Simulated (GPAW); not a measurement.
```xyz
4
Lattice="2.000 1.155 8.317 -2.000 1.155 8.317 0.000 -2.309 8.317" Properties=species:S:1:pos:R:3 pbc="T T T" subject="InSe (R3m): G0W0 with GPAW, start to end" method="DFT, LDA, plane waves, PAW (and 1 further level or step)" program="GPAW 26.7.0" settings_of_one_run="cutoff 450 eV, GPAW PAW setups 1.2.1 data release, 4×4×4 k-mesh, nbands 271" cost="4 runs, 21 min in all on 4 MPI ranks of Arm Neoverse V1, shared host (the runs of this entry)" notes="The cell and positions come from the Crystallography Open Database and are kept as given unless a step says otherwise. Limits: no spin-orbit coupling. Bands and cutoff are finite, so the gap is not at the basis limit. The miss can reach some tenths of an eV and take either sign; the mesh is an error of its own." lda_gap="0.17 eV, direct" g0w0_gap_on_the_mesh="0.94 eV" gw_settings="4×4×4 mesh, 261 bands, screening to 100 eV, Godby-Needs plasmon pole" known_limits="not at the basis limit; no spin-orbit coupling"
In    0.000    0.000    0.000
In    0.000    0.000    2.799
Se    0.000    0.000   15.357
Se    0.000    0.000   20.709
```

[Paths, hosts, dates, memory and timing lines, banners, echoed tables and standing remarks are left out of the program output.]

[Logs are printed without paths, hosts, clocks, repeated set-up lines and the standing remarks that a program may print on its own settings, such as how far it seeks lower states.]

[Runs of the session that timed out or met a known fault of the program may be left out.]

[Hosts, paths, dates, database ids (printed as entryN), source tags and the programs' standing remarks are cut or masked in the printed files.]
